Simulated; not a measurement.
**Ionisation potential and electron affinity of HfSeS (1T monolayer (Janus))**

Aim: where the band edges of HfSeS (1T monolayer (Janus)) lie below the vacuum, level by level.

Method: density functionals and G0W0, plane waves, PAW, Coulomb interaction cut off across the vacuum.

### 1. The structure

The cell holds 3 atoms: 1 Hf, 1 S and 1 Se. Cell: a = 3.718 Å, b = 3.718 Å, c = 29.200 Å, α = 90.0°, β = 90.0°, γ = 120.0°. Vacuum lies along c.

The structure was relaxed with PBE. The runs that relaxed it are not among those shown. Spin-orbit coupling is left out unless a step names it. The Coulomb interaction is cut off across the vacuum.

### 2. PBE, 6×6×1 mesh

The cheap functional maps the bands first; the places of the edges decide which points the dearer methods must see.

This step: DFT, PBE, plane waves, PAW; PAW set soft_1.

input.yaml

```yaml
crystal:
  lattice:
    - [3.7179336026, 0.0, 0.0]
    - [-1.8589668013, 3.2198249494, 0.0]
    - [0.0, 0.0, 29.2]
  atoms:
    - { symbol: Hf, position: [0.0, 0.0, 0.5040334804] }
    - { symbol: S, position: [0.3333333333, 0.6666666667, 0.5515380749] }
    - { symbol: Se, position: [0.6666666667, 0.3333333333, 0.4484619251] }
  periodic: [true, true, false]
kpoints:
  mp_grid: { grid: [6, 6, 1] }
  band_path:
    path:
      - [0, 0, 0]
      - [0.5, 0, 0]
      - [0.3333333333333, 0.3333333333333, 0]
      - [0, 0, 0]
    npoints: 10
hamiltonian:
  xc: pbe
  pseudopotentials: { kind: paw, paw: { folder: soft_1 } }
scf:
  occupations: { method: fermi_dirac, width: 0.02 }
  n_extra_bands: 5
output:
  eigenvalues: true
  write_density: true
  write_potential: true
  elf: true
  volumetric_format: npy
```

On the command line:

```sh
> dft run input.yaml --threads 4 --pin off --max-ram 17510MiB --backend cpu --events-out ev --progress --plain --runs-dir out
```

Numbers of over 12 decimals in the logs are rounded to 6 here.

What it wrote:

```text
scf.n_extra_bands = 5 over 24 filled bands (N_el = 48.0): the run solves 29 bands
Engine: dft, aarch64-unknown-linux-gnu
Pseudopotentials: kind: paw
Pseudopotential: Hf, paw, valence charge 26, recommended cutoff 420 eV (normal), soft_1/Hf.paw
Pseudopotential: S, paw, valence charge 6, recommended cutoff 420 eV (normal), soft_1/S.paw
Pseudopotential: Se, paw, valence charge 16, recommended cutoff 420 eV (normal), soft_1/Se.paw
Functional definition: PBE
  parameter kappa = 0.804
  parameter beta = 0.066725
  exchange = pbe_x(kappa = kappa, mu = beta*pi^2/3)
  correlation = pbe_c(beta = beta)
Crystal: 3 atoms, lattice volume = 349.556 Å³
Basis set: ecut = 420 eV, 6865 PW (Γ)
Bands: 29, of which v1, the nominal top of the filled ones, is band 24 counted from 1 (23 counted from 0)
Symmetry: 6 space group operations
Space group: P3m1 (ITA 156), of the structure as read, at distance tolerance 7.0e-5 Å
k-points: 7 of 36 (time reversal used)
Non-local potential: Hf, projectors of the file, l = 0: 3, l = 1: 2, l = 2: 2, l = 3: 3
Non-local potential: S, projectors of the file, l = 0: 2, l = 1: 2, l = 2: 1
Non-local potential: Se, projectors of the file, l = 0: 2, l = 1: 2, l = 2: 3, l = 3: 1
PAW form: soft (Blöchl's): semilocal exchange-correlation on the pseudo side does not see the compensation charge
PAW one-centre angular grid: Hf, 590 points (default); XC on 64 Gauss nodes
PAW one-centre angular grid: S, 110 points (default); XC on 64 Gauss nodes
PAW one-centre angular grid: Se, 590 points (default); XC on 64 Gauss nodes
Initial density: superposition of atomic densities (neutral atoms: chi_scale 0, normalization atom)
Initial wavefunctions: pseudopotential atomic-orbital guess
Functional: x = pbe(κ = 0.804, μ = 0.219515), c = pbe(β = 0.066725)
SCF iter   1: F=—  HF=-22098.474157 eV  |F-HF|=—  |Δ(HF+E_count)|=         —  Δρ=2.17e-2  dr2=2.73e0  ethr=3.10e-3  ⟨swp⟩=14.9  Hψ=1398  notcnv=0
preconditioner: auto → Resta (q_TF=auto, 1.960 Å⁻¹)  ε∞=1.8  [insulator: Δε(μ)=1.671 eV  Ē_g=11.815 eV  σ=0.020 eV  W_gap=1.00  n_scr=24 (ndim 8)  ℏωp=10.9 eV  f_vac=0.770  D(μ)=0.00/eV (n_scr^D=0)  ε∞_Penn≈1.8  vacuum switching on, ρ_ref=1.0e-2 e/Å³]
SCF iter   2: F=—  HF=-22097.787589 eV  |F-HF|=—  |Δ(HF+E_count)|=   6.87e-1  Δρ=9.09e-3  dr2=4.51e-1  ethr=3.10e-3  ⟨swp⟩=4.9  Hψ=525  notcnv=0  defer=7
SCF iter   3: F=—  HF=-22097.719273 eV  |F-HF|=—  |Δ(HF+E_count)|=   6.83e-2  Δρ=5.08e-3  dr2=1.27e-1  ethr=9.39e-4  ⟨swp⟩=3.9  Hψ=407  notcnv=0  defer=7
SCF iter   4: F=—  HF=-22097.712256 eV  |F-HF|=—  |Δ(HF+E_count)|=   7.02e-3  Δρ=2.53e-3  dr2=6.72e-2  ethr=2.64e-4  ⟨swp⟩=3.9  Hψ=397  notcnv=0  defer=7
SCF iter   5: F=—  HF=-22097.707559 eV  |F-HF|=—  |Δ(HF+E_count)|=   4.70e-3  Δρ=1.24e-3  dr2=1.31e-2  ethr=1.40e-4  ⟨swp⟩=4.0  Hψ=339  notcnv=0  defer=6
SCF iter   6: F=—  HF=-22097.707651 eV  |F-HF|=—  |Δ(HF+E_count)|=   9.21e-5  Δρ=6.15e-4  dr2=2.53e-3  ethr=2.73e-5  ⟨swp⟩=3.1  Hψ=343  notcnv=0  defer=6
SCF iter   7: F=—  HF=-22097.707750 eV  |F-HF|=—  |Δ(HF+E_count)|=   9.86e-5  Δρ=1.70e-4  dr2=1.24e-4  ethr=5.27e-6  ⟨swp⟩=3.0  Hψ=423  notcnv=0  defer=6
SCF iter   8: F=—  HF=-22097.707669 eV  |F-HF|=—  |Δ(HF+E_count)|=   8.06e-5  Δρ=6.57e-5  dr2=1.50e-5  ethr=2.59e-7  ⟨swp⟩=2.7  Hψ=416  notcnv=0  defer=6
SCF iter   9: F=—  HF=-22097.707628 eV  |F-HF|=—  |Δ(HF+E_count)|=   4.16e-5  Δρ=2.05e-5  dr2=1.07e-6  ethr=3.13e-8  ⟨swp⟩=2.9  Hψ=444  notcnv=0  defer=6
SCF iter  10: F=-22097.707628 eV  HF=-22097.707628 eV  |F-HF|=2.65e-8  |Δ(HF+E_count)|=   3.08e-7  Δρ=4.34e-6  dr2=6.17e-8  ethr=2.08e-10  ⟨swp⟩=13.7  Hψ=1102  notcnv=0
SCF 1 converged in 10 iterations: F = -22097.707628 eV  dr2 = 6.17e-8
[...]
NSCF: frozen V_eff on 31 k-points
WARN: The output density's exchange-correlation potential varies sharply where the density is thin. Do not read a vacuum level from v_tot or v_xc, or from such a field of the output density. On a cell that repeats whose density bears no net charge and no dipole along the vacuum's axis use v_es (v_loc + v_h of the components); under efield.dipole_correction with no amplitude use v_es + v_field, which holds any externa [...]
SCF converged after 10 iterations
Free energy (F): -22097.707628 eV
Harris-Foulkes:  -22097.707628 eV  (|F-HF|=2.65e-8)
Internal energy: -22097.707628 eV  (E = F + TS)
E sigma→0 (E₀):  -22097.707628 eV
Fermi energy:    -5.390553 eV
--- Per-component energies (eV) ---
  E_band       = -1308.352928
  E_kinetic    = 620.225235
  E_local      = -115067.894819  (includes V_loc(G=0)·N_el)
  E_nonlocal   = -259.540898
  E_hartree    = 57040.796711
  E_xc         = -439.739316
  E_vxc        = -426.742842  (∫ρ·V_xc dr)
  E_paw        = -10435.664213  (= ΣΔE_a)
  E_vpaw       = -256.010632  (= ΣTr[D̂ρ^β])
  E_aug_tail   = -0.000294  (compensation charges beyond the density's cutoff)
  E_ewald      = 46444.109967
  E_smearing   = -0.000000  (= −TS)
  E_closure    = 0.000000  (closes the sum)
  Σ components = -22097.707628   (vs F -22097.707628, Δ=0.00e0)
--- Band table (eV; the first three rows and the last of 7) ---
  k-point 0: bands = [... 20 lower, -8.6575, -6.9588, -5.8132, -5.8132, -4.1931, -4.1931, -3.5630, -1.2543, ... 1 higher]
  k-point 1: bands = [... 20 lower, -8.5444, -7.4363, -6.5629, -6.4225, -4.3249, -3.4335, -3.0066, -1.5180, ... 1 higher]
  k-point 2: bands = [... 20 lower, -8.5543, -8.4590, -6.9655, -6.8885, -4.7992, -2.6525, -2.4565, -0.7460, ... 1 higher]
  k-point 6: bands = [... 20 lower, -9.2789, -8.0045, -7.9050, -7.8103, -3.5050, -2.8984, -2.6149, -0.6563, ... 1 higher]
```

Elapsed: 5 s, on 4 threads of Arm Neoverse V2, shared host; peak memory 0.64 GiB.

This step gave:

```
filled bands                    : 24
gap                             : 0.8535 eV
valence top at                  : Γ
conduction bottom at            : M
least direct gap                : 1.620 eV
cell height                     : 29.2 Å
thickness between outer atoms   : 3.010 Å
ionisation potential (top face) : 5.797 eV
electron affinity (top face)    : 4.944 eV
```

The gap is indirect, with the least direct gap 0.77 eV higher.

Planar mean of the electrostatic potential energy against height above the sheet's middle:

height above the sheet's middle (Å), planar mean of the electrostatic potential energy (eV) and a bar from the least value:
```
       -8        0.0 ##############################
       -7        0.0 ##############################
       -6        0.0 ##############################
       -5        0.0 ##############################
       -4        0.0 ##############################
       -3       -0.5 #############################
       -2       -6.3 #################
       -1       -9.4 ##########
        0      -14.2 
        1      -12.7 ###
        2       -7.4 ##############
        3       -0.4 #############################
        4        0.0 ##############################
        5        0.0 ##############################
        6        0.0 ##############################
        7        0.0 ##############################
        8        0.0 ##############################
```

### 3. HSE06, 6×6×1 mesh

HSE06 mixes in a quarter of exact exchange at short range. Exchange couples all pairs of k points, which makes a full band path dear, so levels are read on the mesh and at chosen points.

This step: DFT, HSE06, plane waves, PAW; PAW set soft_1.

input.yaml

```yaml
crystal:
  lattice:
    - [3.7179336026, 0.0, 0.0]
    - [-1.8589668013, 3.2198249494, 0.0]
    - [0.0, 0.0, 29.2]
  atoms:
    - { symbol: Hf, position: [0.0, 0.0, 0.5040334804] }
    - { symbol: S, position: [0.3333333333, 0.6666666667, 0.5515380749] }
    - { symbol: Se, position: [0.6666666667, 0.3333333333, 0.4484619251] }
  periodic: [true, true, false]
kpoints:
  mp_grid: { grid: [6, 6, 1] }
  band_path:
    path: [[0.0, 0.0, 0.0], [0.5, 0.0, 0.0], [0.3333333333, 0.3333333333, 0.0]]
    npoints: 1
hamiltonian:
  xc: hse06
  pseudopotentials: { kind: paw, paw: { folder: soft_1 } }
scf:
  occupations: { method: fixed }
  n_extra_bands: 5
  convergence: { dr2_threshold: 1.0e-10 }
output:
  eigenvalues: true
```

What it wrote:

```text
[...]
davidson cushion auto → on  (no smearing: the cushion is to keep the highest requested band from converging to the state above it; pin scf.eigensolver.cushion to override)
Crystal: 3 atoms, lattice volume = 349.556 Å³
Basis set: ecut = 420 eV, 6865 PW (Γ)
Bands: 29, of which v1, the nominal top of the filled ones, is band 24 counted from 1 (23 counted from 0)
Symmetry: 6 space group operations
[...]
k-points: 7 of 36 (time reversal used)
[...]
iter 1 solved again at ethr=5.91e-3 eV; its pass at ethr=1.00e-1 eV (dr2=2.84e0 eV) is discarded
[...]
SCF iter   8: F=-22097.707436 eV  HF=-22097.707438 eV  |F-HF|=1.89e-6  |Δ(HF+E_count)|=   2.89e-5  Δρ=4.85e-5  dr2=5.50e-6  ethr=2.05e-7  ⟨swp⟩=4.0  Hψ=601  notcnv=0
SCF 1 stopped early in 8 iterations: F = -22097.707436 eV  dr2 = 5.50e-6
[...]
NSCF: frozen V_eff on 3 k-points
hybrid SCF converged: 2 outer / 16 inner (+8 warm-up), last move |dexx| = 1.98e-6 eV, tail = 8.73e-8 eV
Stability not checked: this state was not tested for a lower state beside it, because the functional holds exact exchange (a hybrid, or Hartree-Fock), whose exchange loop this test does not read (fock_operator; see scf.lower_state_search)
Free energy (F): -22100.323764 eV
Frozen-core exchange: fock
[...]
Internal energy: -22100.323764 eV  (E = F + TS)
E sigma→0 (E₀):  -22100.323764 eV
Fermi energy:    -6.390292 eV
[...]
--- Band table (eV; the first three rows and the last of 7) ---
  k-point 0: bands = [... 20 lower, -9.5681, -7.6357, -6.3903, -6.3903, -3.9081, -3.9081, -3.1941, -0.9756, ... 1 higher]
  k-point 1: bands = [... 20 lower, -9.4541, -8.1215, -7.2176, -7.0166, -4.0706, -3.0990, -2.6275, -1.2084, ... 1 higher]
  k-point 2: bands = [... 20 lower, -9.4040, -9.3681, -7.6704, -7.5739, -4.6010, -2.1980, -2.0075, -0.3770, ... 1 higher]
  k-point 6: bands = [... 20 lower, -10.2116, -8.8469, -8.7532, -8.5931, -3.1367, -2.5058, -2.1772, -0.2755, ... 1 higher]
  the weakly bound empty levels are not read free of the cell's end (exact_exchange)
```

Wall time 68 s (4 threads); peak memory 5.1 GiB.

This step gave:

```
gap                             : 1.600 eV
valence top at                  : Γ
conduction bottom at            : M
least direct gap                : 2.482 eV
cell height                     : 29.2 Å
thickness between outer atoms   : 3.010 Å
ionisation potential (top face) : 6.346 eV
electron affinity (top face)    : 4.745 eV
exact-exchange fraction         : 0.25
```

The gap stands +0.75 eV against PBE.

### 4. PBE0, 6×6×1 mesh

PBE0 differs from HSE06 by long-range exchange, so the pair shows what that tail is worth.

This step: DFT, PBE0, plane waves, PAW; PAW set soft_1.

input.yaml, as its differences from that of step 3:

```diff
@@ -16,3 +16,3 @@
 hamiltonian:
-  xc: hse06
+  xc: pbe0
   pseudopotentials: { kind: paw, paw: { folder: soft_1 } }
@@ -21,3 +21,2 @@
   n_extra_bands: 5
-  convergence: { dr2_threshold: 1.0e-10 }
 output:
```

What it wrote:

```text
[...]
Crystal: 3 atoms, lattice volume = 349.556 Å³
Basis set: ecut = 420 eV, 6865 PW (Γ)
Bands: 29, of which v1, the nominal top of the filled ones, is band 24 counted from 1 (23 counted from 0)
Symmetry: 6 space group operations
[...]
k-points: 7 of 36 (time reversal used)
[...]
k-point 0: bands = [... 20 lower, -9.9730, -8.0124, -6.7203, -6.7203, -3.5694, -3.5694, -2.8404, -0.6754, ... 1 higher]
  k-point 1: bands = [... 20 lower, -9.8555, -8.4959, -7.5834, -7.3629, -3.7294, -2.7401, -2.2621, -0.8628, ... 1 higher]
  k-point 2: bands = [... 20 lower, -9.8081, -9.7687, -8.0432, -7.9346, -4.2644, -1.8273, -1.6372, -0.0206, ... 1 higher]
  k-point 6: bands = [... 20 lower, -10.6268, -9.2408, -9.1469, -8.9817, -2.7794, -2.1335, -1.8024, 0.0943, ... 1 higher]
  the weakly bound empty levels are not read free of the cell's end (exact_exchange)
[key lines of the parts left out:]
Free energy (F): -22098.142266 eV
Fermi energy:    -6.720325 eV
```

It took 73 s on 4 threads; peak memory 5.1 GiB; 4.5 min of CPU time.

This step gave:

```
gap                             : 2.266 eV
valence top at                  : Γ
conduction bottom at            : M
least direct gap                : 3.151 eV
ionisation potential (top face) : 6.676 eV
electron affinity (top face)    : 4.410 eV
```

The gap stands +1.41 eV against PBE.

(Continued in part 2 of 2.)

[Paths, hosts, dates, memory and timing lines, banners, echoed tables and standing remarks are left out of the program output.]

[Logs are printed without paths, hosts, clocks, repeated set-up lines and the standing remarks that a program may print on its own settings, such as how far it seeks lower states.]

[Runs of the session that timed out or met a known fault of the program may be left out.]

[Cells called generated may have been cut or substituted from an entry of the Crystallography Open Database or the Materials Project.]

[Hosts, paths, dates, database ids (printed as entryN), source tags and the programs' standing remarks are cut or masked in the printed files.]
